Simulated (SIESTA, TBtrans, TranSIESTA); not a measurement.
**Green-function transport: Cu chain with one bond drawn out by 0.3 Å, first of a series**

How does the conductance change along a series of junctions, the first being Cu chain with one bond drawn out by 0.3 Å? The current runs along the third cell vector; the first and last atoms are layers of the leads.

Main program and level: SIESTA 5.4.2, TranSIESTA 5.4.2 and TBtrans 5.4.2; PBEsol, numerical atomic orbitals (DZP), PseudoDojo norm-conserving files converted to PSML; Green functions with half-infinite leads, in the first sound run; inputs show where later runs differ.

In doubt: a PseudoDojo file used here is known to give poor structures and forces, which bears on pressures, cells, forces and phonons.

### Step 1. The structure

The cell holds 12 atoms: 12 Cu. Its edges and angles: a = 9.000 Å, b = 9.000 Å, c = 27.900 Å, α = 90.0°, β = 90.0°, γ = 90.0°. Regions: left electrode layer, 4 atoms (4 Cu); scattering region, 4 atoms (4 Cu); right electrode layer, 4 atoms (4 Cu). Vacuum lies along a and b. The structure's axis is c.

Coordinates:

```xyz
12
Lattice="9.0000 0.0000 0.0000 0.0000 9.0000 0.0000 0.0000 0.0000 27.9000" Properties=species:S:1:pos:R:3
Cu    4.5000    4.5000    1.1500
Cu    4.5000    4.5000    3.4500
Cu    4.5000    4.5000    5.7500
Cu    4.5000    4.5000    8.0500
Cu    4.5000    4.5000   10.3500
Cu    4.5000    4.5000   12.6500
Cu    4.5000    4.5000   15.2500
Cu    4.5000    4.5000   17.5500
Cu    4.5000    4.5000   19.8500
Cu    4.5000    4.5000   22.1500
Cu    4.5000    4.5000   24.4500
Cu    4.5000    4.5000   26.7500
```

### Step 2. One principal layer of the lead

First the electrode alone: a periodic run of one principal layer, saved for the self-energies. Its Fermi level is the reference for all that follows.

Contents of ELEC.fdf:

```
SystemLabel ELEC
NumberOfAtoms 4
NumberOfSpecies 1
%block ChemicalSpeciesLabel
  1 29 Cu
%endblock ChemicalSpeciesLabel
LatticeConstant 1.0 Ang
%block LatticeVectors
  9.000000 0.000000 0.000000
  0.000000 9.000000 0.000000
  0.000000 0.000000 9.200000
%endblock LatticeVectors
AtomicCoordinatesFormat Ang
%block AtomicCoordinatesAndAtomicSpecies
  4.500000 4.500000 1.150000 1
  4.500000 4.500000 3.450000 1
  4.500000 4.500000 5.750000 1
  4.500000 4.500000 8.050000 1
%endblock AtomicCoordinatesAndAtomicSpecies
XC.Functional GGA
XC.Authors PBEsol
PAO.BasisSize DZP
PAO.EnergyShift 0.01 Ry
PAO.SplitNorm 0.15
Mesh.Cutoff 300 Ry
ElectronicTemperature 300 K
Spin non-polarized
MaxSCFIterations 200
SCF.MustConverge true
SCF.DM.Tolerance 0.0001
SCF.H.Tolerance 0.001 eV
SCF.Mixer.Method Pulay
SCF.Mixer.Weight 0.1
SCF.Mixer.History 10
WriteMullikenPop 1
%block kgrid.MonkhorstPack
  1 0 0 0.0
  0 1 0 0.0
  0 0 34 0.0
%endblock kgrid.MonkhorstPack
Diag.ParallelOverK true
TS.HS.Save true
TS.DE.Save true
```

The run is started by

```sh
OMP_NUM_THREADS=1 mpirun -n 4 siesta ELEC.fdf > s0.lead.out
```

The program printed:

```text
[set-up: chosen lines alone; mixer, timer, moment and ruler lines and repeats of a warning are left out throughout]
                           *  WELCOME TO SIESTA  *
reinit: Reading from file ELEC.fdf
reinit: System Label: ELEC
Semicore shell(s) with  8 electrons included in the valence for Cu
%block PAO.Basis                 # Define Basis set
# WARNING: This information might be incomplete!
Cu                    5                    # Species label, number of l-shells
 n=3   0   1                         # n, l, Nzeta
   2.152
   1.000
 n=4   0   2                         # n, l, Nzeta
   6.254      4.498
   1.000      1.000
 n=3   1   1                         # n, l, Nzeta
   2.388
   1.000
 n=4   1   1                         # n, l, Nzeta
   6.254
   1.000
 n=3   2   2                         # n, l, Nzeta
   4.057      2.474
   1.000      1.000
%endblock PAO.Basis
siesta: System type = chain
initatomlists: Number of atoms, orbitals, and projectors:      4    76    72
redata: Spin configuration                          = none
redata: Mesh Cutoff                                 =   300.0000 Ry
redata: Max. number of SCF Iter                     =      200
Total number of electrons:    76.000000
siesta: k-grid: Number of k-points = 18
Attempting to read DM from file... Failed...
InitMesh: MESH = 96 x 96 x 96 = 884736
InitMesh: Mesh cutoff (required, used) =   300.000   300.932 Ry
[...]
iscf     Eharris(eV)        E_KS(eV)     FreeEng(eV)     dDmax    Ef(eV) dHmax(eV)
   scf:    1   -19838.894160   -20356.148494   -20356.242306  3.697122  2.028852 63.802303
   scf:    2   -20689.339508   -20594.819219   -20594.844210  2.383271 -2.247480 12.082671
   scf:    3   -20605.947411   -20601.774069   -20601.809179  0.540816 -3.321744  4.403099
   scf:    4   -20602.505699   -20602.674373   -20602.694239  0.305439 -4.019881  0.534062
   scf:    5   -20602.730757   -20602.706096   -20602.729382  0.051763 -4.077163  0.341989
   scf:    6   -20602.718717   -20602.714152   -20602.738834  0.020471 -4.053209  0.103323
   scf:    7   -20602.709228   -20602.713423   -20602.739604  0.016455 -4.068539  0.110915
   scf:    8   -20602.713856   -20602.714641   -20602.739861  0.014280 -4.097172  0.088961
mix: Pulay -- inversion failed, > SVD [rank/size] 4 / 7
   scf:    9   -20602.714200   -20602.714656   -20602.740356  0.006933 -4.083392  0.007884
   scf:   10   -20602.714651   -20602.714653   -20602.740356  0.000042 -4.083615  0.007894
   scf:   11   -20602.714663   -20602.714658   -20602.740356  0.000045 -4.083803  0.007024
   scf:   12   -20602.714693   -20602.714676   -20602.740359  0.000249 -4.084600  0.003344
   scf:   13   -20602.714714   -20602.714695   -20602.740359  0.000249 -4.084927  0.000411
   scf:   14   -20602.714649   -20602.714673   -20602.740358  0.000438 -4.084640  0.004357
   scf:   15   -20602.714715   -20602.714694   -20602.740359  0.000303 -4.085287  0.000032
   scf:   16   -20602.714695   -20602.714694   -20602.740359  0.000001 -4.085290  0.000015
SCF Convergence by DM+H criterion
max |DM_out - DM_in|         :     0.0000012528
max |H_out - H_in|      (eV) :     0.0000148142
SCF cycle converged after 16 iterations
[...]
siesta: E_KS(eV) =           -20602.7147
[...]
Max    0.000000    constrained
[...]
siesta: Final energy (eV):
siesta:  Band Struct. =   -2852.603618
siesta:       Kinetic =    9524.058121
siesta:       Hartree =   17372.284994
siesta:         Edftu =       0.000000
siesta:       Eso     =       0.000000
siesta:    Ext. field =       0.000000
siesta:         Exch. =   -2380.265521
siesta:         Corr. =    -134.731156
siesta:     Bulk bias =       0.000000
siesta:   Exch.-corr. =   -2514.996677
siesta:  Ion-electron =  -44510.799701
siesta:       Ion-ion =    -473.261432
siesta:       Ekinion =       0.000000
siesta: D3 dispersion =       0.000000
siesta:         Total =  -20602.714694
siesta:         Fermi =      -4.085290
[...]
WARNING: BASIS_ENTHALPY and BASIS_HARRIS_ENTHALPY files are deprecated. They will be removed in future releases.
[...]
Mulliken Atomic Populations:
Atom #   charge [q] valence [e]  Species
     1    -0.000000   19.000000  Cu
     2     0.000000   19.000000  Cu
     3    -0.000000   19.000000  Cu
     4     0.000000   19.000000  Cu
--------------------
 Total     0.000000
[...]
Job completed
Job completed
```

Elapsed: 3.5 s, on 4 MPI ranks of Arm Neoverse V2, shared host; peak memory 0.69 GiB.

Numbers from this step:

```
free energy                                    : -20602.7404 eV
Fermi energy                                   : -4.085 eV
orbitals                                       : 76
largest coupling past the next principal layer : 0 eV
```

SIESTA lists orbital radii in bohr. The longest on the lead's atoms, 6.25 bohr, is 3.31 Å, so two such orbitals overlap up to 6.62 Å; the nearest atoms of layers two apart are 11.50 Å apart. The projectors of the pseudopotentials let the Hamiltonian reach a little farther than the overlap.

A principal layer may touch only the next one. The stored Hamiltonian has no element past the next layer.

### Step 3. Self-consistent junction, 0 V, case stretch 0.3 Å

This step: PBEsol, numerical atomic orbitals (DZP), PseudoDojo norm-conserving files converted to PSML; open system by non-equilibrium Green functions (TranSIESTA 5.4.2).

The scattering region is made self-consistent with the leads attached; the density comes from a contour in the complex plane, and the charge is free to flow in or out.

Contents of DEV.fdf:

```
SystemLabel DEV
NumberOfAtoms 12
NumberOfSpecies 1
%block ChemicalSpeciesLabel
  1 29 Cu
%endblock ChemicalSpeciesLabel
LatticeConstant 1.0 Ang
%block LatticeVectors
  9.000000 0.000000 0.000000
  0.000000 9.000000 0.000000
  0.000000 0.000000 27.900000
%endblock LatticeVectors
AtomicCoordinatesFormat Ang
%block AtomicCoordinatesAndAtomicSpecies
  4.500000 4.500000 1.150000 1
  4.500000 4.500000 3.450000 1
  4.500000 4.500000 5.750000 1
  4.500000 4.500000 8.050000 1
  4.500000 4.500000 10.350000 1
  4.500000 4.500000 12.650000 1
  4.500000 4.500000 15.250000 1
  4.500000 4.500000 17.550000 1
  4.500000 4.500000 19.850000 1
  4.500000 4.500000 22.150000 1
  4.500000 4.500000 24.450000 1
  4.500000 4.500000 26.750000 1
%endblock AtomicCoordinatesAndAtomicSpecies
XC.Functional GGA
XC.Authors PBEsol
PAO.BasisSize DZP
PAO.EnergyShift 0.01 Ry
PAO.SplitNorm 0.15
Mesh.Cutoff 300 Ry
ElectronicTemperature 300 K
Spin non-polarized
MaxSCFIterations 200
SCF.MustConverge true
SCF.DM.Tolerance 0.002
SCF.H.Tolerance 0.03 eV
TS.SCF.DM.Tolerance 0.0001
TS.SCF.H.Tolerance 2.205e-04 Ry
SCF.Mixer.Method Pulay
SCF.Mixer.Weight 0.1
SCF.Mixer.History 10
WriteMullikenPop 1
%block kgrid.MonkhorstPack
  1 0 0 0.0
  0 1 0 0.0
  0 0 6 0.0
%endblock kgrid.MonkhorstPack
%block TS.Elecs
  Left
  Right
%endblock TS.Elecs
%block TS.Elec.Left
  HS ELEC.TSHS
  DM-init bulk
  chemical-potential Left
  semi-inf-direction -A3
  electrode-position 1
  bulk true
  Eta 0.0001 eV
  Out-of-core true
  tbt.Out-of-core false
%endblock TS.Elec.Left
%block TS.Elec.Right
  HS ELEC.TSHS
  DM-init bulk
  chemical-potential Right
  semi-inf-direction +A3
  electrode-position end -1
  bulk true
  Eta 0.0001 eV
  Out-of-core true
  tbt.Out-of-core false
%endblock TS.Elec.Right
%block TS.ChemPots
  Left
  Right
%endblock TS.ChemPots
%block TS.ChemPot.Left
  mu V/2
  contour.eq
    begin
      C-Left
      T-Left
    end
%endblock TS.ChemPot.Left
%block TS.Contour.C-Left
  part circle
  from -130.0 eV + V/2 to -10 kT + V/2
  points 40
  method g-legendre
%endblock TS.Contour.C-Left
%block TS.Contour.T-Left
  part tail
  from prev to inf
  points 10
  method g-fermi
%endblock TS.Contour.T-Left
%block TS.ChemPot.Right
  mu -V/2
  contour.eq
    begin
      C-Right
      T-Right
    end
%endblock TS.ChemPot.Right
%block TS.Contour.C-Right
  part circle
  from -130.0 eV - V/2 to -10 kT - V/2
  points 40
  method g-legendre
%endblock TS.Contour.C-Right
%block TS.Contour.T-Right
  part tail
  from prev to inf
  points 10
  method g-fermi
%endblock TS.Contour.T-Right
TS.Elecs.Neglect.Principal true
TS.Contours.Eq.Pole 2.5 eV
%block TS.Contours.nEq
  neq
%endblock TS.Contours.nEq
%block TS.Contour.nEq.neq
  part line
  from -|V|/2 - 5 kT to |V|/2 + 5 kT
  delta 0.02 eV
  method mid-rule
%endblock TS.Contour.nEq.neq
SaveElectrostaticPotential true
DM.UseSaveDM true
SolutionMethod transiesta
TS.Voltage 0 eV
TS.SCF.dQ.Converge false
TS.Contours.nEq.Eta 0.005 eV
```

The run is started by

```sh
OMP_NUM_THREADS=1 mpirun -n 4 siesta DEV.fdf > s0.scf0.out
```

The program printed:

```text
[set-up: chosen lines alone; mixer, timer, moment and ruler lines and repeats of a warning are left out throughout]
                           *  WELCOME TO SIESTA  *
reinit: Reading from file DEV.fdf
reinit: System Label: DEV
Semicore shell(s) with  8 electrons included in the valence for Cu
# WARNING: This information might be incomplete!
siesta: System type = chain
initatomlists: Number of atoms, orbitals, and projectors:     12   228   216
redata: Spin configuration                          = none
redata: Mesh Cutoff                                 =   300.0000 Ry
redata: Max. number of SCF Iter                     =      200
Total number of electrons:   228.000000
siesta: k-grid: Number of k-points = 4
ts: Voltage                                         =    0.0000 Volts
ts: Electronic temperature                          =  300.000000 K
ts: Solution method                                 =    BTD
ts:           >> Electrodes <<
ts: >> Left
ts:   Semi-infinite direction for electrode         = negative wrt. E3
ts:   Chemical shift                                =    0.000000 eV
ts:   Electronic temperature                        =  300.000000 K
ts:   Bulk H, S in electrode region                 =    T
ts: >> Right
ts:   Semi-infinite direction for electrode         = positive wrt. E3
ts:   Chemical shift                                =    0.000000 eV
ts:   Electronic temperature                        =  300.000000 K
ts:   Bulk H, S in electrode region                 =    T
ts:            >> Residual contour <<
ts:    Number of poles                              =   16
ts:          >> Equilibrium contour <<
 Left principal cell is perfect!
 Right principal cell is perfect!
Attempting to read DM, EDM from TSDE file... Failed...
Attempting to read DM from file... Failed...
transiesta: Initialization run using siesta
InitMesh: MESH = 96 x 96 x 300 = 2764800
InitMesh: Mesh cutoff (required, used) =   300.000   314.456 Ry
[...]
iscf     Eharris(eV)        E_KS(eV)     FreeEng(eV)     dDmax    Ef(eV) dHmax(eV)
   scf:    1   -59433.527240   -61040.241151   -61040.540296  3.956023  2.016910 68.664160
   scf:    2   -61480.869547   -61600.228678   -61600.433677  2.417062 -1.335916102.133965
   scf:    3   -61224.374065   -61668.572672   -61668.614183  0.627025 -2.739670 52.234001
   scf:    4   -61621.317298   -61747.270547   -61747.510259  0.805035 -2.662428 42.392066
   scf:    5   -61795.967681   -61791.000921   -61791.155114  0.405991 -3.533790 17.667386
   scf:    6   -61803.872482   -61800.007671   -61800.138286  0.134004 -3.704541 10.875127
   scf:    7   -61800.465108   -61800.866544   -61800.978879  0.053820 -3.804893 13.277376
   scf:    8   -61801.094171   -61800.980660   -61801.092607  0.001745 -3.808969 13.220749
   scf:    9   -61807.676484   -61805.796532   -61805.877172  0.144772 -4.006360  9.239142
   scf:   10   -61806.605096   -61806.287553   -61806.368878  0.018950 -3.997618  7.692620
   scf:   11   -61806.370876   -61806.374541   -61806.457014  0.034745 -3.993667  7.384796
   scf:   12   -61803.886729   -61805.512665   -61805.588236  0.066132 -4.043114  8.479330
   scf:   13   -61790.992326   -61803.503600   -61803.584100  0.170079 -4.072594 13.682866
   scf:   14   -61787.684187   -61802.628932   -61802.711584  0.177530 -4.103781 10.112888
   scf:   15   -61760.346285   -61794.922953   -61795.039689  0.196623 -3.936303 24.750080
   scf:   16   -61783.501713   -61789.498481   -61789.626662  0.111787 -3.879898 30.422030
   scf:   17   -61654.117059   -61731.852625   -61731.987659  0.592413 -3.409676 61.659892
   scf:   18   -61747.206874   -61739.700785   -61739.825351  0.065463 -3.488514 59.795891
   scf:   19   -61755.465557   -61747.995619   -61748.124430  0.135020 -3.593536 52.510046
   scf:   20   -61786.863687   -61805.853206   -61805.933533  0.616159 -4.096818  8.078378
   scf:   21   -61806.172951   -61806.022134   -61806.101694  0.009797 -4.092020  7.774378
   scf:   22   -61806.319423   -61806.177344   -61806.254587  0.013446 -4.103015  7.748755
   scf:   23   -61806.632480   -61806.674069   -61806.745798  0.063866 -4.175964  5.767995
   scf:   24   -61807.917035   -61807.503891   -61807.578930  0.063771 -4.143418  2.445634
[... further lines left out ...]
ts-q:    75.554    75.546     0.455    75.546     0.453  0.725E-02
ts-scf:    3   -73533.343290   -73534.752630   -73534.752630  0.030049 -4.197102  0.422642
ts-q:    75.549    75.546     0.454    75.546     0.454  0.276E-02
ts-scf:    4   -73534.736929   -73534.746121   -73534.746121  0.004289 -4.197102  0.142895
ts-q:    75.513    75.546     0.455    75.546     0.456 -0.303E-01
ts-scf:    5   -73534.506444   -73534.631684   -73534.631684  0.003343 -4.197102  0.312528
ts-q:    75.556    75.546     0.456    75.546     0.456  0.136E-01
ts-scf:    6   -73534.988756   -73534.811928   -73534.811928  0.003860 -4.197102  0.242226
ts-q:    75.537    75.546     0.456    75.546     0.456 -0.505E-02
ts-scf:    7   -73534.658483   -73534.737049   -73534.737049  0.001699 -4.197102  0.007579
ts-q:    75.543    75.546     0.457    75.546     0.457  0.219E-02
ts-scf:    8   -73534.733988   -73534.735222   -73534.735222  0.001605 -4.197102  0.085436
ts-q:    75.536    75.546     0.457    75.546     0.457 -0.440E-02
ts-scf:    9   -73534.682302   -73534.709245   -73534.709245  0.000566 -4.197102  0.004628
ts-q:    75.533    75.546     0.457    75.546     0.457 -0.728E-02
ts-scf:   10   -73534.682621   -73534.696135   -73534.696135  0.000276 -4.197102  0.030192
ts-q:    75.534    75.546     0.457    75.546     0.457 -0.690E-02
ts-scf:   11   -73534.701728   -73534.698908   -73534.698908  0.000098 -4.197102  0.028405
ts-q:    75.535    75.546     0.457    75.546     0.457 -0.582E-02
ts-scf:   12   -73534.707985   -73534.703381   -73534.703381  0.000101 -4.197102  0.013703
ts-q:    75.537    75.546     0.457    75.546     0.457 -0.429E-02
ts-scf:   13   -73534.716455   -73534.709829   -73534.709829  0.000145 -4.197102  0.006735
ts-q:    75.536    75.546     0.457    75.546     0.457 -0.459E-02
ts-scf:   14   -73534.707363   -73534.708615   -73534.708615  0.000030 -4.197102  0.002504
SCF Convergence by DM+H criterion
max |DM_out - DM_in|         :     0.0000299064
max |H_out - H_in|      (eV) :     0.0025036195
     Q(TS) - Q(dev)          :    -0.0045942404
SCF cycle converged after 14 iterations
[...]
siesta: E_KS(eV) =           -61807.8868
[...]
Max    0.330137    constrained
[...]
Max    0.330137    constrained
[...]
transiesta: Charge distribution, target =    228.00000
Total charge                  [Q]  :    227.99541
Device                        [D]  :     75.53620
Left                          [E1] :    75.54607
Left                 / device [C1] :     0.45657
Right                         [E2] :    75.54607
Right                / device [C2] :     0.45657
Other                         [O]  :      0.45393
Excess charge                [dQ]  : -4.59424E-03
[...]
siesta: Final energy (eV):
siesta:  Band Struct. =   -8577.300940
siesta:       Kinetic =   28576.323656
siesta:       Hartree =   51872.501398
siesta:         Edftu =       0.000000
siesta:       Eso     =       0.000000
siesta:    Ext. field =       0.000000
siesta:         Exch. =   -7140.867948
siesta:         Corr. =    -404.067762
siesta:     Bulk bias =       0.000000
siesta:   Exch.-corr. =   -7544.935710
siesta:  Ion-electron = -133067.430443
siesta:       Ion-ion =   -1644.345736
siesta:       Ekinion =       0.000000
siesta: D3 dispersion =       0.000000
siesta:         Total =  -61807.886835
ts:         E-dN  =       0.000000
ts:     Band Stru =   -2855.191834
ts:       Kinetic =    9529.886685
ts:      Ion-elec = -125747.815253
ts:         Total =  -73534.708615
siesta:         Fermi =      -4.197102
siesta: Atomic forces (eV/Ang):
siesta:      1   -0.000000   -0.000000   -0.009378
siesta:      2   -0.000000   -0.000000   -0.019940
siesta:      3   -0.000000   -0.000000    0.099614
siesta:      4   -0.000000   -0.000000   -0.148062
siesta:      5   -0.000000   -0.000000    0.039877
siesta:      6   -0.000000   -0.000000    0.330137
siesta:      7   -0.000000   -0.000000   -0.330021
siesta:      8   -0.000000   -0.000000   -0.039896
siesta:      9   -0.000000   -0.000000    0.148010
siesta:     10   -0.000000   -0.000000   -0.099633
siesta:     11   -0.000000   -0.000000    0.019926
siesta:     12   -0.000000   -0.000000    0.009365
siesta: ----------------------------------------
siesta:    Tot   -0.000000   -0.000000   -0.000000
[...]
WARNING: BASIS_ENTHALPY and BASIS_HARRIS_ENTHALPY files are deprecated. They will be removed in future releases.
[...]
Mulliken Atomic Populations:
Atom #   charge [q] valence [e]  Species
     1    -0.000000   19.000000  Cu
     2     0.000000   19.000000  Cu
     3    -0.000513   19.000513  Cu
     4    -0.000805   19.000805  Cu
     5    -0.038224   19.038224  Cu
     6     0.041819   18.958181  Cu
     7     0.041839   18.958161  Cu
     8    -0.038203   19.038203  Cu
     9    -0.000805   19.000805  Cu
    10    -0.000513   19.000513  Cu
    11    -0.000000   19.000000  Cu
    12     0.000000   19.000000  Cu
--------------------
 Total     0.004594
[...]
dhscf: Vacuum level (max, mean) =    0.092086    0.077249 eV
[...]
Job completed
Job completed
```

Elapsed: 31 s, on 4 MPI ranks; peak memory 0.98 GiB.

Numbers from this step:

```yaml
orbitals: 228
excess_charge_of_the_open_region: -0.00459 e
```

The open region is not held to a fixed charge; it ends 0.0046 electron under neutrality, which is small.

(Continued in part 2 of 5.)

[Logs are printed without paths, hosts, clocks, repeated set-up lines and the standing remarks that a program may print on its own settings, such as how far it seeks lower states.]

[Hosts, paths, dates, database ids (printed as entryN), source tags and the programs' standing remarks are cut or masked in the printed files.]

[The hand estimate by Mott's formula is printed only where it lies within 25 % of the full integral.]
